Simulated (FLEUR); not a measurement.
# Fe3Ge: which magnetic order is lowest, part 2 of 3

Wanted: the moments of Fe3Ge and the energy of each order that was tried.

FLEUR MaX-R8.1; PBEsol; all-electron FLAPW, Dirac cores, scalar-relativistic bands.

So far, largest spin moment in the muffin-tin sphere (μB): step 2 (start 1: ferro +++) 2.25.

## (3) Order 2, typed as ferri ++-

An opposed order shows whether neighbours prefer unlike signs.

File inp.xml:

```
<?xml version="1.0" encoding="UTF-8" standalone="no"?>
<fleurInput fleurInputVersion="0.39">
   <comment>
      Fe3Ge
   </comment>
   <calculationSetup>
      <cutoffs Kmax="3.6" Gmax="10.8" GmaxXC="10.8" numbands="0"/>
      <scfLoop itmax="90" minDistance="0.00002" maxIterBroyd="15" imix="Anderson" alpha="0.05" precondParam="0.0" spinf="2.0" sdNocoIR="T"/>
      <coreElectrons ctail="T" frcor="F" kcrel="1" coretail_lmax="0"/>
      <xcFunctional name="PBEs" relativisticCorrections="F"/>
      <magnetism jspins="2"/>
      <soc l_soc="F" theta="0.0" phi="0.0" spav="F"/>
      <expertModes spex="0" secvar="F"/>
      <geometryOptimization l_f="F" forcealpha="1.0" forcemix="BFGS" epsdisp="0.00001" epsforce="0.00001"/>
      <ldaU l_linMix="F" mixParam="0.05" spinf="1.0"/>
   </calculationSetup>
   <cell>
      <bzIntegration valenceElectrons="62.0" mode="hist" fermiSmearingEnergy="0.00183747">
         <kPointListSelection listName="default-1"/>
         <xi:include xmlns:xi="http://www.w3.org/2001/XInclude" href="kpts.xml"> </xi:include>
      </bzIntegration>
      <xi:include xmlns:xi="http://www.w3.org/2001/XInclude" href="sym.xml"> </xi:include>
      <bulkLattice scale="1.0">
         <bravaisMatrix>
            <row-1>    6.9173434617558840     0.0000000000000000     0.0000000000000000</row-1>
            <row-2>    0.0000000000000000     6.9173434617558840     0.0000000000000000</row-2>
            <row-3>    0.0000000000000000     0.0000000000000000     6.9173434617558840</row-3>
         </bravaisMatrix>
      </bulkLattice>
   </cell>
   <atomSpecies>
      <species name="Iron (Fe) 2.800" element="Fe" atomicNumber="26">
         <mtSphere radius="2.38" gridPoints="787" logIncrement="0.016"/>
         <atomicCutoffs lmax="8" lnonsphr="6"/>
         <electronConfig flipSpins="F">
            <coreConfig>(1s1/2) (2s1/2) (2p1/2) (2p3/2)</coreConfig>
            <valenceConfig>(3s1/2) (3p1/2) (3p3/2) (4s1/2) (3d3/2) (3d5/2)</valenceConfig>
            <stateOccupation state="(3d3/2)" spinUp="1.4" spinDown="1.0"/>
            <stateOccupation state="(3d5/2)" spinUp="3.0" spinDown="0.6"/>
         </electronConfig>
         <energyParameters s="4" p="4" d="3" f="4"/>
         <lo type="SCLO" l="0" n="3" eDeriv="0"/>
         <lo type="SCLO" l="1" n="3" eDeriv="0"/>
      </species>
      <species name="Iron (Fe) -2.800" element="Fe" atomicNumber="26">
         <mtSphere radius="2.38" gridPoints="787" logIncrement="0.016"/>
         <atomicCutoffs lmax="8" lnonsphr="6"/>
         <electronConfig flipSpins="F">
            <coreConfig>(1s1/2) (2s1/2) (2p1/2) (2p3/2)</coreConfig>
            <valenceConfig>(3s1/2) (3p1/2) (3p3/2) (4s1/2) (3d3/2) (3d5/2)</valenceConfig>
            <stateOccupation state="(3d3/2)" spinUp="1.0" spinDown="1.4"/>
            <stateOccupation state="(3d5/2)" spinUp="0.6" spinDown="3.0"/>
         </electronConfig>
         <energyParameters s="4" p="4" d="3" f="4"/>
         <lo type="SCLO" l="0" n="3" eDeriv="0"/>
         <lo type="SCLO" l="1" n="3" eDeriv="0"/>
      </species>
      <species name="Germanium (Ge)" element="Ge" atomicNumber="32">
         <mtSphere radius="2.38" gridPoints="787" logIncrement="0.016"/>
         <atomicCutoffs lmax="8" lnonsphr="6"/>
         <electronConfig flipSpins="F">
            <coreConfig>(1s1/2) (2s1/2) (2p1/2) (2p3/2) (3s1/2) (3p1/2) (3p3/2)</coreConfig>
            <valenceConfig>(4s1/2) (3d3/2) (3d5/2) (4p1/2) (4p3/2)</valenceConfig>
            <stateOccupation state="(4p1/2)" spinUp="0.333333" spinDown="0.333333"/>
            <stateOccupation state="(4p3/2)" spinUp="0.666667" spinDown="0.666667"/>
         </electronConfig>
         <energyParameters s="4" p="4" d="3" f="4"/>
      </species>
   </atomSpecies>
   <atomGroups>
      <atomGroup species="Iron (Fe) 2.800">
         <relPos label="                   1">.0000000000 1.000/2.000 1.000/2.000</relPos>
         <relPos label="                   2">1.000/2.000 1.000/2.000 .0000000000</relPos>
         <force calculate="T" relaxXYZ="TTT"/>
      </atomGroup>
      <atomGroup species="Iron (Fe) -2.800">
         <relPos label="                   3">1.000/2.000 .0000000000 1.000/2.000</relPos>
         <force calculate="T" relaxXYZ="TTT"/>
      </atomGroup>
      <atomGroup species="Germanium (Ge)">
         <relPos label="                   4">.0000000000 .0000000000 .0000000000</relPos>
         <force calculate="T" relaxXYZ="TTT"/>
      </atomGroup>
   </atomGroups>
   <output dos="F" band="F" slice="F">
      <bandDOS minEnergy="-.5*Htr" maxEnergy="0.5*Htr" sigma="0.015" storeEVData="T"/>
      <plotting iplot="0" polar="F">
         <plot TwoD="T" vec1="  1.0  0.0  0.0" vec2="  0.0  1.0  0.0" vec3="  0.0  0.0  1.0" zero="  0.0  0.0  0.0" file="plot"/>
      </plotting>
      <moessbauerParams electricFieldGradient="F" isomerShift="T" coreHyperfine="T" valenceHyperfine="T"/>
   </output>
</fleurInput>
```

File crystal.txt:

```
Fe3Ge
&input film=F cartesian=F /
3.66050052000  0.00000000000  0.00000000000
0.00000000000  3.66050052000  0.00000000000
0.00000000000  0.00000000000  3.66050052000
1.8897261246
1.0 1.0 1.0

4
26 0.00000000000  0.50000000000  0.50000000000 : 2.800
26 0.50000000000  0.50000000000  0.00000000000 : 2.800
26 0.50000000000  0.00000000000  0.50000000000 : -2.800
32 0.00000000000  0.00000000000  0.00000000000

&kpt div1=8 div2=8 div3=8 gamma=T /
```

Launch:

```sh
$ OMP_NUM_THREADS=1 inpgen -f crystal.txt > inpgen.log  # inp.xml is then edited as shown
$ OMP_NUM_THREADS=1 mpirun -n 4 fleur_MPI > fleur.log
```

The program printed:

```text
[banner, memory and clock lines left out]
Welcome to FLEUR        (www.flapw.de)
      MaX-Release 8.1          (www.max-centre.eu)

 ========== k-point set info ==========
 Selected k-point list: default-1
 k-point list type: mesh
 0 x 0 x 0
 Number of k points: 76

 ------------Calculation Setup---------------------------
 Number of PE/node        :            4
 Number of OMP-threads    :            1
 k-points in parallel     :            4
 pe's per k-point         :            1
 No of k-point loops      :           19
 Eigenvalue solver        :       lapack
 Number of basis functions:          304
 Approximate size of matrices (H+S) per k-point:         0.001 GB
 [... lines of the core solver left out ...]
 Iteration:     1   Distance:      13.52453077 me/bohr^3
 Iteration:     2   Distance:      12.86623291 me/bohr^3
 Iteration:     3   Distance:       8.17599595 me/bohr^3
 Iteration:     4   Distance:       6.04380142 me/bohr^3
 Iteration:     5   Distance:       3.44823604 me/bohr^3
 Iteration:     6   Distance:       2.18794328 me/bohr^3
 Iteration:     7   Distance:       1.88717257 me/bohr^3
 Iteration:     8   Distance:       1.59212636 me/bohr^3
 Iteration:     9   Distance:       1.32683523 me/bohr^3
 Iteration:    10   Distance:       0.59827417 me/bohr^3
[... 26 iterations left out ...]
 Iteration:    37   Distance:       0.00008732 me/bohr^3
 Iteration:    38   Distance:       0.00005889 me/bohr^3
 Iteration:    39   Distance:       0.00011627 me/bohr^3
 Iteration:    40   Distance:       0.00011512 me/bohr^3
 Iteration:    41   Distance:       0.00008271 me/bohr^3
 Iteration:    42   Distance:       0.00003102 me/bohr^3
 Iteration:    43   Distance:       0.00002513 me/bohr^3
 Iteration:    44   Distance:       0.00002139 me/bohr^3
 Iteration:    45   Distance:       0.00002178 me/bohr^3
 Iteration:    46   Distance:       0.00001241 me/bohr^3

 ********************************************************************
 Run finished successfully
 Stop message:
   all done
 ********************************************************************

--- out.xml (last complete iteration) ---
<iteration numberForCurrentRun="   46" overallNumber="   46">
         [... left out ...]
         <bandgap value="0.0000901413" units="eV"/>
         <sumValenceSingleParticleEnergies value="-43.4165897329" units="Htr"/>
         <FermiEnergy value="0.3754790415" units="Htr"/>
         <valenceDensity>
            <mtCharges spin="1">
               <mtCharge atomType="1" total="8.6718791" s="1.2147072" p="3.2359428" d="4.2026117" f="0.0149191"/>
               <mtCharge atomType="2" total="6.6109087" s="1.1779360" p="3.2038464" d="2.2089469" f="0.0156127"/>
               <mtCharge atomType="3" total="6.3176228" s="0.5737205" p="0.6930221" d="5.0260786" f="0.0193675"/>
            </mtCharges>
            <mtCharges spin="2">
               <mtCharge atomType="1" total="6.4605572" s="1.1892623" p="3.2148982" d="2.0376556" f="0.0150543"/>
               <mtCharge atomType="2" total="8.5382282" s="1.2220408" p="3.2450619" d="4.0547500" f="0.0134909"/>
               <mtCharge atomType="3" total="6.3491496" s="0.5693901" p="0.7365703" d="5.0213455" f="0.0171702"/>
            </mtCharges>
            <spinDependentCharge spin="1" total="32.2211865" interstitial="1.9488968" mtSpheres="30.2722897"/>
            <spinDependentCharge spin="2" total="29.7788135" interstitial="1.9703214" mtSpheres="27.8084921"/>
            <totalCharge value="62.0000000000"/>
         </valenceDensity>
         [... left out ...]
         <magneticMomentsInMTSpheres units="muBohr">
            <globalMagMoment atomType="1" vec="0.00000   0.00000   2.21133"/>
            <localMagMoment atomType="1" vec="0.00000   0.00000   2.21133"/>
            <globalMagMoment atomType="2" vec="0.00000   0.00000  -1.92733"/>
            <localMagMoment atomType="2" vec="0.00000   0.00000  -1.92733"/>
            <globalMagMoment atomType="3" vec="0.00000   0.00000  -0.03153"/>
            <localMagMoment atomType="3" vec="0.00000   0.00000  -0.03153"/>
         </magneticMomentsInMTSpheres>
         [... left out ...]
         <totalEnergy value="    -5912.4679644050" units="Htr">
            <sumOfEigenvalues value="    -3405.7676542148">
               <coreElectrons value="-3362.3510644819"/>
               <valenceElectrons value="-43.4165897329"/>
            </sumOfEigenvalues>
            <densityCoulombPotentialIntegral value="-9096.0870081750"/>
            <densityEffectivePotentialIntegral value="-9413.8864784085"/>
            <chargeDenXCDenIntegral value="-242.5245273942"/>
            <FockExchangeEnergyValence value="0.0000000000"/>
            <FockExchangeEnergyCore value="0.0000000000"/>
         [... left out ...]
            <tkbTimesEntropy value="0.0017391072"/>
            <freeEnergy value="-5912.4697035122"/>
            <extrapolationTo0K value="-5912.4688339586"/>
         </totalEnergy>
         <densityConvergence units="me/bohr^3">
            <chargeDensity spin="1" distance="0.0000075565"/>
            <chargeDensity spin="2" distance="0.0000060582"/>
            <overallChargeDensity distance="0.0000057975"/>
            <spinDensity distance="0.0000124094"/>
         </densityConvergence>
      </iteration>
```

Run time: 2.4 min. Hardware: 4 MPI ranks of Arm Neoverse N1, shared host; peak memory 0.27 GiB; 9.7 min of CPU time.

Spin moment in the muffin-tin sphere by atom:

```tsv
atom	spin moment in the muffin-tin sphere (μB)
Fe1	2.21
Fe2	2.21
Fe3	-1.93
Ge4	-0.03
```

Numbers from this step:

```
free energy                                                       : -160886.4968 eV
program's band gap on this mesh (in a metal only a level spacing) : 9.01e-5 eV
magnetization                                                     : 2.442 μB
final state                                                       : ferrimagnetic
```

It lies 203 meV a seeded atom over the first start, and its largest moment is 2.21 μB against 2.25 μB.

## (4) Start 3: no spin polarisation

Without spin polarisation no moment can form, so the difference from the other runs is what forming moments gains.

Edit inp.xml of step 3 so:

```diff
@@ -10,3 +10,3 @@
       <xcFunctional name="PBEs" relativisticCorrections="F"/>
-      <magnetism jspins="2"/>
+      <magnetism jspins="1"/>
       <soc l_soc="F" theta="0.0" phi="0.0" spav="F"/>
@@ -31,3 +31,3 @@
    <atomSpecies>
-      <species name="Iron (Fe) 2.800" element="Fe" atomicNumber="26">
+      <species name="Iron (Fe)" element="Fe" atomicNumber="26">
          <mtSphere radius="2.38" gridPoints="787" logIncrement="0.016"/>
@@ -37,17 +37,4 @@
             <valenceConfig>(3s1/2) (3p1/2) (3p3/2) (4s1/2) (3d3/2) (3d5/2)</valenceConfig>
-            <stateOccupation state="(3d3/2)" spinUp="1.4" spinDown="1.0"/>
-            <stateOccupation state="(3d5/2)" spinUp="3.0" spinDown="0.6"/>
-         </electronConfig>
-         <energyParameters s="4" p="4" d="3" f="4"/>
-         <lo type="SCLO" l="0" n="3" eDeriv="0"/>
-         <lo type="SCLO" l="1" n="3" eDeriv="0"/>
-      </species>
-      <species name="Iron (Fe) -2.800" element="Fe" atomicNumber="26">
-         <mtSphere radius="2.38" gridPoints="787" logIncrement="0.016"/>
-         <atomicCutoffs lmax="8" lnonsphr="6"/>
-         <electronConfig flipSpins="F">
-            <coreConfig>(1s1/2) (2s1/2) (2p1/2) (2p3/2)</coreConfig>
-            <valenceConfig>(3s1/2) (3p1/2) (3p3/2) (4s1/2) (3d3/2) (3d5/2)</valenceConfig>
-            <stateOccupation state="(3d3/2)" spinUp="1.0" spinDown="1.4"/>
-            <stateOccupation state="(3d5/2)" spinUp="0.6" spinDown="3.0"/>
+            <stateOccupation state="(3d3/2)" spinUp="1.200000" spinDown="1.200000"/>
+            <stateOccupation state="(3d5/2)" spinUp="1.800000" spinDown="1.800000"/>
          </electronConfig>
@@ -70,8 +57,5 @@
    <atomGroups>
-      <atomGroup species="Iron (Fe) 2.800">
+      <atomGroup species="Iron (Fe)">
          <relPos label="                   1">.0000000000 1.000/2.000 1.000/2.000</relPos>
          <relPos label="                   2">1.000/2.000 1.000/2.000 .0000000000</relPos>
-         <force calculate="T" relaxXYZ="TTT"/>
-      </atomGroup>
-      <atomGroup species="Iron (Fe) -2.800">
          <relPos label="                   3">1.000/2.000 .0000000000 1.000/2.000</relPos>
```

File crystal.txt:

```
Fe3Ge
&input film=F cartesian=F /
3.66050052000  0.00000000000  0.00000000000
0.00000000000  3.66050052000  0.00000000000
0.00000000000  0.00000000000  3.66050052000
1.8897261246
1.0 1.0 1.0

4
26 0.00000000000  0.50000000000  0.50000000000
26 0.50000000000  0.50000000000  0.00000000000
26 0.50000000000  0.00000000000  0.50000000000
32 0.00000000000  0.00000000000  0.00000000000

&kpt div1=8 div2=8 div3=8 gamma=T /
```

The program printed:

```text
[banner, memory and clock lines left out]
Welcome to FLEUR        (www.flapw.de)
      MaX-Release 8.1          (www.max-centre.eu)

 ========== k-point set info ==========
 Selected k-point list: default-1
 k-point list type: mesh
 0 x 0 x 0
 Number of k points: 36

 [... set-up left out ...]
 Iteration:     1   Distance:       0.00000000 me/bohr^3

 ********************************************************************
 Run finished successfully
 Stop message:
   all done
 ********************************************************************
```

The job ended after 2 s (4 MPI ranks; peak memory 0.08 GiB).

The run ended without a usable result.

## (5) Energies of the orders

Free energies are divided by the number of seeded atoms.

Orders:

```tsv
start	final state	typed order kept	energy over the lowest (meV a seeded atom)	largest sphere moment (μB)	net moment (μB a primitive cell)	mesh matched	CPU time (s)
ferro +++	ferromagnetic, with opposed induced moments	yes	0	2.254	6.545	yes	156.8
ferri ++-	ferrimagnetic	yes	203.4	2.211	2.442	yes	579.7
```

(Part 2 of 3 ends here.)

[Logs and program files are shortened in this print: banners, set-up blocks, solver, clock and traceback lines can be left out without a mark of their own.]

[Logs are printed without paths, hosts, clocks, repeated set-up lines and the standing remarks that a program may print on its own settings, such as how far it seeks lower states.]

[Hosts, paths, dates, database ids (printed as entryN), source tags and the programs' standing remarks are cut or masked in the printed files.]

[Where a cell is said to come from a database of computed structures, the database is the Materials Project.]
